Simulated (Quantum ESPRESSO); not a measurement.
# Collinear magnetic orders of two Mn on Si sites of Si, 3.84 Å apart with Quantum ESPRESSO, part 2 of 2

Does two Mn on Si sites of Si, 3.84 Å apart prefer parallel or opposed moments?

Quantum ESPRESSO 7.5; PBE; plane waves with GBRV 1.5 PBE potentials, no spin-orbit coupling.

So far, absolute magnetization (μB): step 2 (start 1: ferro ++) 7.33.

## Step 3: Run 2 (antiferro +−)

pw.in reads:

```
&CONTROL
  calculation = 'scf'
  prefix = 'pwscf'
  outdir = './tmp'
  pseudo_dir = './pseudo'
  disk_io = 'nowf'
/
&SYSTEM
  ibrav = 0
  celldm(1) = 8
  nat = 16
  ntyp = 3
  ecutwfc = 40
  ecutrho = 280
  nbnd = 60
  occupations = 'smearing'
  smearing = 'fd'
  degauss = 0.00367493
  nspin = 2
  starting_magnetization(1) = 0.3333
  starting_magnetization(2) = 0
  starting_magnetization(3) = -0.3333
/
&ELECTRONS
  conv_thr = 3.2d-08
  electron_maxstep = 150
  mixing_beta = 0.3
/
ATOMIC_SPECIES
Mn1    54.9380 mn_pbe_v1.5.uspp.F.UPF
Si     28.0850 si_pbe_v1.uspp.F.UPF
Mn2    54.9380 mn_pbe_v1.5.uspp.F.UPF
CELL_PARAMETERS alat
   0.0000000000000    1.2828878228553    1.2828878228553
   1.2828878228553    0.0000000000000    1.2828878228553
   1.2828878228553    1.2828878228553    0.0000000000000
ATOMIC_POSITIONS crystal
Mn1     0.0000000000    0.0000000000    0.0000000000
Si      0.1250000000    0.1250000000    0.1250000000
Mn2     0.0000000000    0.0000000000    0.5000000000
Si      0.1250000000    0.1250000000    0.6250000000
Si      0.0000000000    0.5000000000    0.0000000000
Si      0.1250000000    0.6250000000    0.1250000000
Si      0.0000000000    0.5000000000    0.5000000000
Si      0.1250000000    0.6250000000    0.6250000000
Si      0.5000000000    0.0000000000    0.0000000000
Si      0.6250000000    0.1250000000    0.1250000000
Si      0.5000000000    0.0000000000    0.5000000000
Si      0.6250000000    0.1250000000    0.6250000000
Si      0.5000000000    0.5000000000    0.0000000000
Si      0.6250000000    0.6250000000    0.1250000000
Si      0.5000000000    0.5000000000    0.5000000000
Si      0.6250000000    0.6250000000    0.6250000000
K_POINTS automatic
4 4 4 0 0 0
```

Run with:

```sh
$ OMP_NUM_THREADS=1 mpirun -n 4 pw.x -nk 4 -in pw.in > pw.out
```

The log of the run:

```text
[banner, memory and clock lines left out]
Program PWSCF v.7.5 starts

     Message from routine setup:
     using ibrav=0 with symmetry is DISCOURAGED, use correct ibrav instead

     bravais-lattice index     =            0
     lattice parameter (alat)  =       8.0000  a.u.
     unit-cell volume          =    2162.0514 (a.u.)^3
     number of atoms/cell      =           16
     number of atomic types    =            3
     number of electrons       =        86.00
     number of Kohn-Sham states=           60
     kinetic-energy cutoff     =      40.0000  Ry
     charge density cutoff     =     280.0000  Ry
     scf convergence threshold =      3.2E-08
     mixing beta               =       0.3000
     number of iterations used =            8  plain     mixing
     Exchange-correlation=  SLA  PW   PBX  PBC
                           (   1   4   3   4   0   0   0)

     celldm(1)=   8.000000  celldm(2)=   0.000000  celldm(3)=   0.000000
     celldm(4)=   0.000000  celldm(5)=   0.000000  celldm(6)=   0.000000

     crystal axes: (cart. coord. in units of alat)
               a(1) = (   0.000000   1.282888   1.282888 )
               a(2) = (   1.282888   0.000000   1.282888 )
               a(3) = (   1.282888   1.282888   0.000000 )

     reciprocal axes: (cart. coord. in units 2 pi/alat)
               b(1) = ( -0.389746  0.389746  0.389746 )
               b(2) = (  0.389746 -0.389746  0.389746 )
               b(3) = (  0.389746  0.389746 -0.389746 )

     PseudoPot. # 1 for Mn read from file:
     mn_pbe_v1.5.uspp.F.UPF
     Pseudo is Ultrasoft + core correction, Zval = 15.0

     PseudoPot. # 2 for Si read from file:
     si_pbe_v1.uspp.F.UPF
     Pseudo is Ultrasoft + core correction, Zval =  4.0

     PseudoPot. # 3 for Mn read from file:
     mn_pbe_v1.5.uspp.F.UPF
     Pseudo is Ultrasoft + core correction, Zval = 15.0

     atomic species   valence    mass     pseudopotential
     Mn1              15.00    54.93800     Mn( 1.00)
     Si                4.00    28.08500     Si( 1.00)
     Mn2              15.00    54.93800     Mn( 1.00)

     Starting magnetic structure
     atomic species   magnetization
     Mn1             0.333
     Si              0.000
     Mn2            -0.333

      4 Sym. Ops. (no inversion) found

   Cartesian axes

     site n.     atom                  positions (alat units)
         1        Mn1    tau(   1) = (   0.0000000   0.0000000   0.0000000  )
         2        Si     tau(   2) = (   0.3207220   0.3207220   0.3207220  )
         3        Mn2    tau(   3) = (   0.6414439   0.6414439   0.0000000  )
         4        Si     tau(   4) = (   0.9621659   0.9621659   0.3207220  )
         5        Si     tau(   5) = (   0.6414439   0.0000000   0.6414439  )
         6        Si     tau(   6) = (   0.9621659   0.3207220   0.9621659  )
         7        Si     tau(   7) = (   1.2828878   0.6414439   0.6414439  )
         8        Si     tau(   8) = (   1.6036098   0.9621659   0.9621659  )
         9        Si     tau(   9) = (   0.0000000   0.6414439   0.6414439  )
        10        Si     tau(  10) = (   0.3207220   0.9621659   0.9621659  )
        11        Si     tau(  11) = (   0.6414439   1.2828878   0.6414439  )
        12        Si     tau(  12) = (   0.9621659   1.6036098   0.9621659  )
        13        Si     tau(  13) = (   0.6414439   0.6414439   1.2828878  )
        14        Si     tau(  14) = (   0.9621659   0.9621659   1.6036098  )
        15        Si     tau(  15) = (   1.2828878   1.2828878   1.2828878  )
        16        Si     tau(  16) = (   1.6036098   1.6036098   1.6036098  )

     number of k points=    18  Fermi-Dirac smearing, width (Ry)=  0.0037
                       cart. coord. in units 2pi/alat
        k(    1) = (   0.0000000   0.0000000   0.0000000), wk =   0.0156250
        k(    2) = (   0.0974364   0.0974364  -0.0974364), wk =   0.0625000
        k(    3) = (  -0.1948728  -0.1948728   0.1948728), wk =   0.0312500
        k(    4) = (   0.1948728   0.0000000   0.0000000), wk =   0.0625000
        k(    5) = (  -0.0974364  -0.2923093   0.2923093), wk =   0.1250000
        [... 13 further k-points ...]

     Dense  grid:   171471 G-vectors     FFT dimensions: (  80,  80,  80)

     Smooth grid:    74129 G-vectors     FFT dimensions: (  60,  60,  60)

     Check: negative core charge=   -0.000010
     Generating pointlists ...
     new r_m :   0.2291 (alat units)  1.8332 (a.u.) for type    1
     new r_m :   0.2291 (alat units)  1.8332 (a.u.) for type    2
     new r_m :   0.2291 (alat units)  1.8332 (a.u.) for type    3

     Initial potential from superposition of free atoms

     starting charge      84.9904, renormalised to      86.0000
     Starting wfcs are   82 randomized atomic wfcs

     Self-consistent Calculation

     iteration #  1     ecut=    40.00 Ry     beta= 0.30
     Davidson diagonalization with overlap
     ethr =  1.00E-02,  avg # of iterations =  4.0

     Threshold (ethr) on eigenvalues was too large:
     Diagonalizing with lowered threshold

     Davidson diagonalization with overlap
     ethr =  9.47E-04,  avg # of iterations =  1.3

     total energy              =    -556.30030193 Ry
     estimated scf accuracy    <       0.89929678 Ry

     total magnetization       =     0.00 Bohr mag/cell
     absolute magnetization    =     8.00 Bohr mag/cell

     iteration #  2     ecut=    40.00 Ry     beta= 0.30
     Davidson diagonalization with overlap
     ethr =  1.05E-03,  avg # of iterations =  2.4

     total energy              =    -556.31198758 Ry
     estimated scf accuracy    <       0.95591259 Ry

     total magnetization       =    -0.00 Bohr mag/cell
     absolute magnetization    =     7.18 Bohr mag/cell

     [... further iterations left out ...]

     iteration # 14     ecut=    40.00 Ry     beta= 0.30
     Davidson diagonalization with overlap
     ethr =  2.29E-10,  avg # of iterations =  2.9

     total energy              =    -556.46943680 Ry
     estimated scf accuracy    <       0.00000007 Ry

     total magnetization       =    -0.00 Bohr mag/cell
     absolute magnetization    =     6.87 Bohr mag/cell

     iteration # 15     ecut=    40.00 Ry     beta= 0.30
     Davidson diagonalization with overlap
     ethr =  7.93E-11,  avg # of iterations =  4.5

     Magnetic moment per site  (integrated on atomic sphere of radius R)
     atom   1 (R=0.229)  charge= 12.9967  magn=  2.7091
     atom   2 (R=0.229)  charge=  1.8354  magn=  0.0000
     atom   3 (R=0.229)  charge= 12.9966  magn= -2.7092
     atom   4 (R=0.229)  charge=  1.8354  magn=  0.0000
     atom   5 (R=0.229)  charge=  1.8131  magn= -0.0000
     atom   6 (R=0.229)  charge=  1.8285  magn= -0.0685
     atom   7 (R=0.229)  charge=  1.8131  magn= -0.0000
     atom   8 (R=0.229)  charge=  1.8286  magn=  0.0685
     atom   9 (R=0.229)  charge=  1.8131  magn= -0.0000
     atom  10 (R=0.229)  charge=  1.8285  magn= -0.0685
     atom  11 (R=0.229)  charge=  1.8131  magn= -0.0000
     atom  12 (R=0.229)  charge=  1.8286  magn=  0.0685
     atom  13 (R=0.229)  charge=  1.8180  magn=  0.0051
     atom  14 (R=0.229)  charge=  1.8231  magn= -0.0000
     atom  15 (R=0.229)  charge=  1.8180  magn= -0.0051
     atom  16 (R=0.229)  charge=  1.8231  magn= -0.0000

     End of self-consistent calculation

     [... lines left out ...]
     the Fermi energy is     6.4990 ev

!    total energy              =    -556.46943717 Ry
     estimated scf accuracy    <          5.8E-09 Ry
     smearing contrib. (-TS)   =      -0.00262314 Ry
     internal energy E=F+TS    =    -556.46681403 Ry

     The total energy is F=E-TS. E is the sum of the following terms:
     one-electron contribution =    -372.51049284 Ry
     hartree contribution      =     217.02487392 Ry
     xc contribution           =    -113.31475628 Ry
     ewald contribution        =    -287.66643883 Ry

     total magnetization       =    -0.00 Bohr mag/cell
     absolute magnetization    =     6.87 Bohr mag/cell

     convergence has been achieved in  15 iterations
```

Elapsed: 4.6 min, on 4 MPI ranks of Intel Xeon Platinum 8488C (Sapphire Rapids), shared host; peak memory 1.7 GiB; 18 min of CPU time.

Spin moment in the atom's sphere by atom:

```csv
atom,spin moment in the atom's sphere (μB)
Mn1,2.71
Si2,0.00
Mn3,-2.71
Si4,0.00
Si5,0.00
Si6,-0.07
Si7,0.00
Si8,0.07
Si9,0.00
Si10,-0.07
Si11,0.00
Si12,0.07
Si13,0.01
Si14,0.00
Si15,-0.01
Si16,0.00
```

Numbers from this step:

| Quantity | Value |
| --- | --- |
| smearing term TS | 0.03569 eV |
| magnetization | 0 μB |
| absolute magnetization | 6.871 μB |
| final state | antiferromagnetic |

Spin density in the ac plane at fractional y = 0.000, with atoms of Mn and Si within 0.2 Å of it.

Ten even steps from '0' (-4.2 e/Å³) to '9' (3.9 e/Å³), each cell a mean:
```
975555555555555555556
665555555555555555555
555555555555555555555
555555555555555555555
555555555555555555555
555555555555555555555
555555555555555555555
555555555555555555544
455555555555555555443
145555555555555555431
024555555555555555541
234555555555555555544
444555555555555555555
555555555555555555555
555555555555555555555
555555555555555555555
555555555555555555555
555555555555555555555
555555555555555555555
655555555555555555567
965555555555555555569
```
Columns run along a (7.7 Å), rows up along c (7.7 Å). Atoms in or near the plane, at fractional coordinates: Mn at (0.00, 0.00), Mn at (0.00, 0.50), Si at (0.50, 0.00), Si at (0.50, 0.50).

Valence density in the ac plane at fractional y = 0.000, with atoms of Mn and Si within 0.2 Å of it. It is the smooth field of the valence electrons, not physical close to the nuclei.

Ten steps, logarithmic in the rise over the least value, from '_' (0 e/Å³) to '@' (17 e/Å³), each cell a mean:
```
@@@@++::..____......::::..::..______..==%%
####==::________....::..::::..________..==
------..__________..::::::::..__________..
..::::....__________..::::::..____________
..::::::..__________....::::....__________
..::::::::....______....::::::....________
..::::::::::............::::::::..........
::::::::::::::::::::::::::::::::::::::----
**--::::::::::::::....::::::::::::::--**##
@@**--::......::::..--..::::......::--##@@
@@@@++..........::..==--..::........::**@@
@@%%++::________..::..........______..::**
==++--..__________..::::::::..________..::
::::::..____________..::::::..__________..
..::::::..__________....::::....__________
..::::::....________....::::::..__________
..::::::::..............::::::::....____..
..::::::::::::........::::::::::::....::::
==::::::::::::::::::::::::::::::::::--==++
%%++::::..::::::::....::::::::..::::--##@@
@@%%==........::::..++::::::........--##@@
```
Columns run along a (7.7 Å), rows up along c (7.7 Å). Atoms in or near the plane, at fractional coordinates: Mn at (0.00, 0.00), Mn at (0.00, 0.50), Si at (0.50, 0.00), Si at (0.50, 0.50).

## Step 4: Ranking

An order is kept where moments of 0.15 μB or more survive with the typed signs; meshes match where a doubled cell samples the same k points as the first cell.

Orders:

```csv
start,final state,typed order kept,energy over the lowest (meV a seeded atom),largest site moment (μB),net moment (μB a cell of the first run),mesh matched,CPU time (s)
ferro ++,ferromagnetic,yes,0,2.826,5.815,yes,1062
antiferro +-,antiferromagnetic,yes,68.33,2.709,0,yes,1097
```

## Step 5: What came out

* lowest state found: ferromagnetic (from ferro ++)
* largest site moment: 2.83 μB
* next state with moments: antiferromagnetic, 68.3 meV a seeded atom higher

What this shows: Only these 2 starts were compared; other wavevectors, canted and longer-period orders were not. The cell was built by rule and the atoms were not relaxed, which can move these energies.

[Logs and program files are shortened in this print: banners, set-up blocks, solver, clock and traceback lines can be left out without a mark of their own.]

[Logs are printed without paths, hosts, clocks, repeated set-up lines and the standing remarks that a program may print on its own settings, such as how far it seeks lower states.]

[Hosts, paths, dates, database ids (printed as entryN), source tags and the programs' standing remarks are cut or masked in the printed files.]

[Where a cell is said to come from a database of computed structures, the database is the Materials Project.]
